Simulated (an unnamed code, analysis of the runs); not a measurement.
# Scatterers in a linear C chain, part 2 of 5

Wanted: T(E), conductance and thermopower of the chain with each of a few defects.

unnamed code; DFT LDA, plane waves, PAW; relaxation of a chain's period (the session's first sound run).

So far, conductance of the lead as this run defines it (G₀): step 3 (the perfect wire) 2.00.

## (4) The open system, 16 atoms, spin none, defect one atom moved sideways, not relaxed

This step: DFT LDA, plane waves, PAW; transmission of a junction in a chain (unnamed code).

System of this step: linear C chain, one atom moved sideways, not relaxed. The cell holds 16 atoms: 16 C. Cell: a = 7.500 Å, b = 7.500 Å, c = 20.407 Å, α = 90.0°, β = 90.0°, γ = 90.0°. Regions: held atoms, 8 atoms (8 C); free atoms, 8 atoms (8 C). Vacuum lies along a and b. The structure's axis is c.

The cell is now read as a scatterer between two semi-infinite leads, named by two sites one period apart. The scattering states in its self-consistent potential are matched to the leads' states at each energy. One point across is taken, as for a wire in vacuum.

input.yaml reads:

```yaml
crystal:
  lattice:
    - [7.5, 0.0, 0.0]
    - [0.0, 7.5, 0.0]
    - [0.0, 0.0, 20.4067574274]
  atoms:
    - { symbol: C, position: [0.5, 0.5, 0.0] }
    - { symbol: C, position: [0.5, 0.5, 0.0625] }
    - { symbol: C, position: [0.5, 0.5, 0.125] }
    - { symbol: C, position: [0.5, 0.5, 0.1875] }
    - { symbol: C, position: [0.5, 0.5, 0.25] }
    - { symbol: C, position: [0.5, 0.5, 0.3125] }
    - { symbol: C, position: [0.5, 0.5, 0.375] }
    - { symbol: C, position: [0.5, 0.5, 0.4375] }
    - { symbol: C, position: [0.553333333, 0.5, 0.5] }
    - { symbol: C, position: [0.5, 0.5, 0.5625] }
    - { symbol: C, position: [0.5, 0.5, 0.625] }
    - { symbol: C, position: [0.5, 0.5, 0.6875] }
    - { symbol: C, position: [0.5, 0.5, 0.75] }
    - { symbol: C, position: [0.5, 0.5, 0.8125] }
    - { symbol: C, position: [0.5, 0.5, 0.875] }
    - { symbol: C, position: [0.5, 0.5, 0.9375] }
kpoints:
  mp_grid: { grid: [1, 1, 6] }
scf:
  occupations: { method: fermi_dirac, width: 0.05 }
hamiltonian:
  xc: lda
output:
  transmission:
    e_range: [-2, 2]
    de: 0.035
    kmesh: [1, 1]
    reduced_basis: true
    leads: [[15, 0]]
  dos: { projected: true, e_range: [-4, 3] }
  write_potential: true
  write_density: true
  volumetric_format: npy
  elf: true
```

On the command line:

```sh
$ dft run input.yaml --threads 4 --pin off --max-ram 8192MiB --backend cpu --events-out ev --progress --plain --runs-dir out
```

Numbers of over 12 decimals in the logs are rounded to 6 here.

Log:

```text
[...]
Crystal: 16 atoms, lattice volume = 1147.880 Å³
Basis set: ecut = 420 eV, 22501 PW (Γ)
Bands: 48, of which v1, the nominal top of the filled ones, is band 32 counted from 1 (31 counted from 0)
Symmetry: 4 space group operations
[...]
k-points: 4 of 6
[...]
SCF iter   1: F=—  HF=-3867.858265 eV  |F-HF|=—  |Δ(HF+E_count)|=         —  Δρ=4.55e-3  dr2=1.04e-1  ethr=1.77e-3  ⟨swp⟩=12.5  Hψ=1298  notcnv=0  defer=20
[...]
SCF iter   7: F=-3867.876204 eV  HF=-3867.876204 eV  |F-HF|=9.18e-9  |Δ(HF+E_count)|=   3.05e-7  Δρ=1.19e-6  dr2=6.14e-8  ethr=1.56e-10  ⟨swp⟩=20.8  Hψ=1286  notcnv=0
SCF 1 converged in 7 iterations: F = -3867.876204 eV  dr2 = 6.14e-8
[...]
transmission: 26 of 156 steps passed
transmission: 52 of 156 steps passed
[...]
transmission: 156 of 156 steps passed
WARN: The output density's exchange-correlation potential varies sharply where the density is thin. Do not read a vacuum level from v_tot or v_xc, or from such a field of the output density. On a cell that repeats whose density bears no net charge and no dipole along the vacuum's axis use v_es (v_loc + v_h of the components); under efield.dipole_correction with no amplitude use v_es + v_field, which holds any externa [...]
SCF converged after 7 iterations
Free energy (F): -3867.876204 eV
[...]
Internal energy: -3867.835429 eV  (E = F + TS)
E sigma→0 (E₀):  -3867.855817 eV
Entropy (-TS):   -0.040775 eV (-2.548 meV/atom)
Fermi energy:    -4.041917 eV
[...]
--- Band table (eV) ---
  k-point 0: bands = [... 28 lower, -6.3113, -6.2850, -4.1208, -4.0408, -4.0139, -4.0027, -1.4947, -1.1946, ... 12 higher]
  k-point 1: bands = [... 28 lower, -5.9893, -5.9697, -4.4938, -4.4337, -3.6545, -3.5671, -1.8405, -1.6560, ... 12 higher]
  k-point 2: bands = [... 28 lower, -5.6395, -5.6118, -4.8893, -4.8430, -3.2208, -3.1108, -2.2958, -2.1531, ... 12 higher]
  k-point 3: bands = [... 28 lower, -5.3006, -5.2498, -5.2435, -5.2218, -2.8489, -2.6766, -2.6612, -2.6166, ... 12 higher]
--- Transmission ---
  basis      : 497 plane waves across, 26 finite elements along
  points     : 1, standing for a mesh of 1 x 1
[...]
crystal 0  : C1, at the sites [15, 0], period 1.2754 Å, over 19.13 Å; its Hamiltonian steps by up to 4.3 meV
[...]
filled         : 0.3 meV under the level at which it is neutral
    channels       : 2.000000e0 a spin
[...]
junction   : crystal 0 to crystal 0, 0.11 to 19.24 Å
    transmission   : 1.989485e0 a spin
    error estimate : 1.714818e-4 a spin from the reduction of the transverse basis, at the most 1.741218e-4 at -0.495000 eV
    conductance    : 2.7404e14 S/m² at 300 K (2.7403e14 on every other energy)
    error estimate : 0.0 % from the energy spacing and 0.0 % from band edges of the leads and from resonances (wavevectors taken as independent; lower de), 0.0 % from the reduction of the transverse basis, 0.0 % from the steps of its leads' Hamiltonians or their offsets (lay more layers), 0.0 % from the distance to neutral
    resistance     : 1.9301e-5 Ω µm² beyond half of each lead's own
```

Run time: 17 s. Hardware: 4 threads of Intel Xeon Platinum 8488C (Sapphire Rapids), shared host; peak memory 1.2 GiB.

Numbers from this step:

| Item | Value |
| --- | --- |
| energy at zero smearing | -3867.8558 eV |
| transmission at the energy nearest the Fermi level, one spin | 1.989 |
| step of the lead's Hamiltonian | 4.3 meV |
| conductance of the junction | 1.989 G₀ |

Transmission, one spin against energy, zero at the Fermi level:

| energy (eV) | transmission, one spin |
| --- | --- |
| -2.00 | 1.99 |
| -1.90 | 1.99 |
| -1.79 | 1.99 |
| -1.69 | 1.99 |
| -1.58 | 1.99 |
| -1.48 | 1.99 |
| -1.37 | 1.99 |
| -1.23 | 1.99 |
| -1.12 | 1.99 |
| -1.02 | 1.99 |
| -0.92 | 1.99 |
| -0.81 | 1.99 |
| -0.70 | 1.99 |
| -0.60 | 1.99 |
| -0.49 | 1.99 |
| -0.39 | 1.99 |
| -0.28 | 1.99 |
| -0.18 | 1.99 |
| -0.07 | 1.99 |
| -0.01 | 1.99 |
| 0.07 | 1.99 |
| 0.17 | 1.99 |
| 0.28 | 1.99 |
| 0.38 | 1.98 |
| 0.48 | 1.98 |
| 0.59 | 1.98 |
| 0.69 | 1.98 |
| 0.80 | 1.98 |
| 0.91 | 1.97 |
| 1.01 | 1.97 |
| 1.11 | 1.97 |
| 1.22 | 1.96 |
| 1.36 | 1.96 |
| 1.47 | 1.95 |
| 1.57 | 1.95 |
| 1.68 | 1.94 |
| 1.78 | 1.94 |
| 1.89 | 1.93 |
| 1.99 | 1.93 |

The open channels of the lead, one spin stays at 2 for energy from -2 to 1.99 eV.

Projected DOS an atom over height of the atomic layer and energy from the Fermi level. Layers: C C C C C C C C C C C C C C C C (hydrogen named only where alone); broadened by a Gaussian of 0.15 eV, since few k-points sample the long cell.

Values in states/eV, 22 rows by 16 columns, each cell a mean:
```
0.166 0.126 0.158 0.140 0.140 0.158 0.126 0.172 0.173 0.172 0.126 0.158 0.140 0.140 0.158 0.126
0.132 0.196 0.138 0.185 0.154 0.166 0.173 0.154 0.276 0.154 0.173 0.166 0.154 0.185 0.138 0.196
0.153 0.221 0.159 0.209 0.175 0.191 0.194 0.179 0.303 0.179 0.194 0.191 0.175 0.209 0.159 0.221
0.168 0.201 0.170 0.197 0.176 0.191 0.182 0.192 0.264 0.192 0.182 0.191 0.176 0.197 0.170 0.201
0.183 0.201 0.184 0.200 0.186 0.198 0.188 0.203 0.258 0.203 0.188 0.198 0.186 0.200 0.184 0.201
0.162 0.198 0.162 0.197 0.162 0.197 0.163 0.203 0.217 0.203 0.163 0.197 0.162 0.197 0.162 0.198
0.174 0.187 0.174 0.187 0.174 0.188 0.172 0.200 0.238 0.200 0.172 0.188 0.174 0.187 0.174 0.187
0.216 0.190 0.215 0.191 0.214 0.193 0.212 0.206 0.288 0.206 0.212 0.193 0.214 0.191 0.215 0.190
0.213 0.196 0.212 0.197 0.210 0.201 0.206 0.215 0.271 0.215 0.206 0.201 0.210 0.197 0.212 0.196
0.223 0.199 0.219 0.205 0.212 0.214 0.204 0.233 0.261 0.233 0.204 0.214 0.212 0.205 0.219 0.199
0.217 0.190 0.213 0.198 0.204 0.209 0.194 0.229 0.245 0.229 0.194 0.209 0.204 0.198 0.213 0.190
0.205 0.223 0.208 0.218 0.215 0.210 0.221 0.218 0.293 0.218 0.221 0.210 0.215 0.218 0.208 0.223
0.221 0.237 0.223 0.233 0.228 0.227 0.234 0.236 0.309 0.236 0.234 0.227 0.228 0.233 0.223 0.237
0.238 0.235 0.235 0.239 0.232 0.241 0.234 0.251 0.309 0.251 0.234 0.241 0.232 0.239 0.235 0.235
0.235 0.236 0.236 0.235 0.235 0.239 0.231 0.257 0.300 0.257 0.231 0.239 0.235 0.235 0.236 0.236
0.232 0.251 0.244 0.236 0.253 0.240 0.239 0.268 0.307 0.268 0.239 0.240 0.253 0.236 0.244 0.251
0.249 0.276 0.270 0.252 0.276 0.267 0.255 0.294 0.342 0.294 0.255 0.267 0.276 0.252 0.270 0.276
0.240 0.295 0.295 0.242 0.290 0.299 0.244 0.305 0.387 0.305 0.244 0.299 0.290 0.242 0.295 0.295
0.263 0.284 0.278 0.263 0.288 0.280 0.257 0.311 0.367 0.311 0.257 0.280 0.288 0.263 0.278 0.284
0.366 0.285 0.256 0.356 0.319 0.250 0.328 0.365 0.341 0.365 0.328 0.250 0.319 0.356 0.256 0.285
0.418 0.317 0.249 0.371 0.394 0.279 0.290 0.411 0.466 0.411 0.290 0.279 0.394 0.371 0.249 0.317
0.394 0.286 0.199 0.327 0.384 0.249 0.218 0.380 0.479 0.380 0.218 0.249 0.384 0.327 0.199 0.286
```
Columns: height of the atomic layer (Å) from 0 to 19.1; rows upwards: energy from the Fermi level (eV) from -3.98 to 1.47.

Electrostatic potential energy in the ca plane at fractional y = 0.500, with atoms of C within 0.2 Å of it. With pseudopotentials it is smooth inside the atoms' cores, unlike the true potential.

Values in eV, 11 rows by 16 columns, each cell a mean:
```
  1   1   1   1   1   1   1   1   1   1   1   1   1   1   1   1
  1   1   1   1   1   1   1   1   1   1   1   1   1   1   1   1
  1   1   1   1   1   1   1   1   1   1   1   1   1   1   1   1
  0   0   0   0  -1  -5  -4   0   0   0   0   0   0   0   0   0
-23 -21 -23 -26 -26 -43 -37 -24 -26 -25 -22 -22 -25 -26 -24 -21
-53 -51 -53 -59 -58 -35 -38 -55 -60 -56 -51 -51 -57 -60 -54 -51
-11 -10 -11 -12 -12  -3  -5 -11 -13 -12 -10 -10 -12 -12 -11 -10
  1   1   1   1   1   1   1   1   1   1   1   1   1   1   1   1
  1   1   1   1   1   1   1   1   1   1   1   1   1   1   1   1
  1   1   1   1   1   1   1   1   1   1   1   1   1   1   1   1
  1   1   1   1   1   1   1   1   1   1   1   1   1   1   1   1
```
Columns run along c (16.0 Å, from fractional 0.22 to 1.00 of the cell; values clipped at the 3rd and 97th percentile), rows up along a (7.5 Å). Atoms in or near the plane, at fractional coordinates: C at (0.25, 0.50), C at (0.31, 0.50), C at (0.38, 0.50), C at (0.44, 0.50), C at (0.50, 0.55), C at (0.56, 0.50), C at (0.62, 0.50), C at (0.69, 0.50), C at (0.75, 0.50), C at (0.81, 0.50), C at (0.88, 0.50), C at (0.94, 0.50).

Valence density in the ca plane at fractional y = 0.500, with atoms of C within 0.2 Å of it. It is the smooth field of the valence electrons, not physical close to the nuclei.

Ten even steps from '0' (0.0 e/Å³) to '9' (2.4 e/Å³), each cell a mean:
```
00000000000000000000000000000000000000000000
00000000000000000000000000000000000000000000
00000000000000000000000000000000000000000000
00000000000000000000000000000000000000000000
00000000000000000000000000000000000000000000
00000000000000000000000000000000000000000000
00000000000000112100000000000000000000000000
11111111111112355422111111111111111111111111
55555555555556787865555555555555555555555555
99899899989988877898999899899989989998998999
77777778777776533466777777777777777777777777
33333333333332111123333333333333333333333333
00000000000000000000000000000000000000000000
00000000000000000000000000000000000000000000
00000000000000000000000000000000000000000000
00000000000000000000000000000000000000000000
00000000000000000000000000000000000000000000
00000000000000000000000000000000000000000000
00000000000000000000000000000000000000000000
00000000000000000000000000000000000000000000
```
Columns run along c (16.0 Å, from fractional 0.22 to 1.00 of the cell), rows up along a (7.5 Å). Atoms in or near the plane, at fractional coordinates: C at (0.25, 0.50), C at (0.31, 0.50), C at (0.38, 0.50), C at (0.44, 0.50), C at (0.50, 0.55), C at (0.56, 0.50), C at (0.62, 0.50), C at (0.69, 0.50), C at (0.75, 0.50), C at (0.81, 0.50), C at (0.88, 0.50), C at (0.94, 0.50).

ELF in the ca plane at fractional y = 0.500, with atoms of C within 0.2 Å of it. It is the smooth field of the valence electrons, not physical close to the nuclei.

Ten even steps from '0' (0.00) to '9' (0.88), each cell a mean:
```
00000000000000000000000000000000000000000000
00000000000000000000000000000000000000000000
00000000000000000000000000000000000000000000
00000000000000123200000000000000000000000000
00000000000001355420000000000000000000000000
22222222222112578742112222222222222222222222
55555555555435799874345555555555555555555555
87788778778767976886688788778778877877887787
97689679769957941795798689679759967975996797
95178149518814963881495188149518814951881495
96389359638935986983696389369638836963883596
98788789878988864788898788789878878987887898
66666666666777532467776666666666666666666666
33333333333444210134443333333333333333333333
11111111111121000012111111111111111111111111
00000000000000000000000000000000000000000000
00000000000000000000000000000000000000000000
00000000000000000000000000000000000000000000
00000000000000000000000000000000000000000000
00000000000000000000000000000000000000000000
```
Columns run along c (16.0 Å, from fractional 0.22 to 1.00 of the cell), rows up along a (7.5 Å). Atoms in or near the plane, at fractional coordinates: C at (0.25, 0.50), C at (0.31, 0.50), C at (0.38, 0.50), C at (0.44, 0.50), C at (0.50, 0.55), C at (0.56, 0.50), C at (0.62, 0.50), C at (0.69, 0.50), C at (0.75, 0.50), C at (0.81, 0.50), C at (0.88, 0.50), C at (0.94, 0.50).

By hand: the program gives 2.7404 × 10^14 S/m² over the cell's cross-section of 56.25 Å² = 5.625 × 10^-19 m², so one cell conducts 1.541 × 10^-4 S. Divided by G0 = 2e²/h = 7.748 × 10^-5 S this is 1.99 G0, a resistance of 6.49 kΩ.

The conductance is 1.99 G₀, with 2 channels a spin open in the lead. The lead's Hamiltonian steps by 4.3 meV, which the program lets pass, though it counts in the error estimate.

## (5) Landauer integrals, 16 atoms

This step: Landauer integrals over the computed T(E), interpolated linearly between its energies (analysis of the runs above).

Conductance and thermopower are moments of T(E) over the thermal window; sliding the window along E stands for a gate that leaves T(E) rigid.

Numbers from this step:

```yaml
conductance_at_300_k_interpolated_from_t_e: 1.989 G₀
thermopower_at_300_k: 0.03197 μV/K
lorenz_number_over_l0: 0.9994
```

T(E) held rigid; rough near sharp steps of T(E). The conductance at 300 K by shift of the leads' level:

| shift of the leads' level (eV) | conductance at 300 K (G₀) |
| --- | --- |
| -1.6 | 1.99 |
| -1.4 | 1.99 |
| -1.2 | 1.99 |
| -1.0 | 1.99 |
| -0.8 | 1.99 |
| -0.6 | 1.99 |
| -0.4 | 1.99 |
| -0.2 | 1.99 |
| 0.0 | 1.99 |
| 0.2 | 1.99 |
| 0.4 | 1.98 |
| 0.6 | 1.98 |
| 0.8 | 1.98 |
| 1.0 | 1.97 |
| 1.2 | 1.96 |
| 1.4 | 1.96 |
| 1.6 | 1.95 |

T(E) held rigid; rough near sharp steps of T(E). The thermopower at 300 K by shift of the leads' level:

| shift of the leads' level (eV) | thermopower at 300 K (μV/K) |
| --- | --- |
| -1.6 | 0.00181 |
| -1.4 | 0.00109 |
| -1.2 | -3.0e-4 |
| -1.0 | -6.8e-4 |
| -0.8 | 7.7e-4 |
| -0.6 | 0.00449 |
| -0.4 | 0.0109 |
| -0.2 | 0.0199 |
| 0.0 | 0.0320 |
| 0.2 | 0.0470 |
| 0.4 | 0.0643 |
| 0.6 | 0.0831 |
| 0.8 | 0.102 |
| 1.0 | 0.119 |
| 1.2 | 0.134 |
| 1.4 | 0.147 |
| 1.6 | 0.159 |

The two levels move by half the bias each and T(E) is held rigid. Table of current from the zero-bias T(E) by bias:

| bias (V) | current from the zero-bias T(E) (μA) |
| --- | --- |
| 0.000 | 0 |
| 0.100 | 15.4 |
| 0.200 | 30.8 |
| 0.300 | 46.2 |
| 0.400 | 61.7 |
| 0.500 | 77.1 |
| 0.600 | 92.5 |
| 0.700 | 108 |
| 0.800 | 123 |
| 0.900 | 139 |
| 1.000 | 154 |
| 1.100 | 169 |
| 1.200 | 185 |
| 1.300 | 200 |
| 1.400 | 216 |
| 1.500 | 231 |
| 1.600 | 246 |
| 1.700 | 262 |
| 1.800 | 277 |
| 1.900 | 292 |
| 2.000 | 308 |

By hand, Mott's formula: S = −(π²k²T/3e) d ln T/dE, and π²k²T/3e = 7.33 μV/K × eV at 300 K. The computed T is 1.99 at -0.075 eV and 1.99 at +0.065 eV, so d ln T/dE ≈ -0.00431 per eV and S ≈ 0.0316 μV/K, against 0.0320 from the integrals.

The thermopower is 0.0320 μV/K. The Lorenz ratio is 1.00, where the Wiedemann-Franz law gives 1. Moving the level by up to 0.1 eV either way gives 0.026 to 0.039 μV/K.

(Continued in part 3 of 5.)

[Logs are printed without paths, hosts, clocks, repeated set-up lines and the standing remarks that a program may print on its own settings, such as how far it seeks lower states.]

[Hosts, paths, dates, database ids (printed as entryN), source tags and the programs' standing remarks are cut or masked in the printed files.]
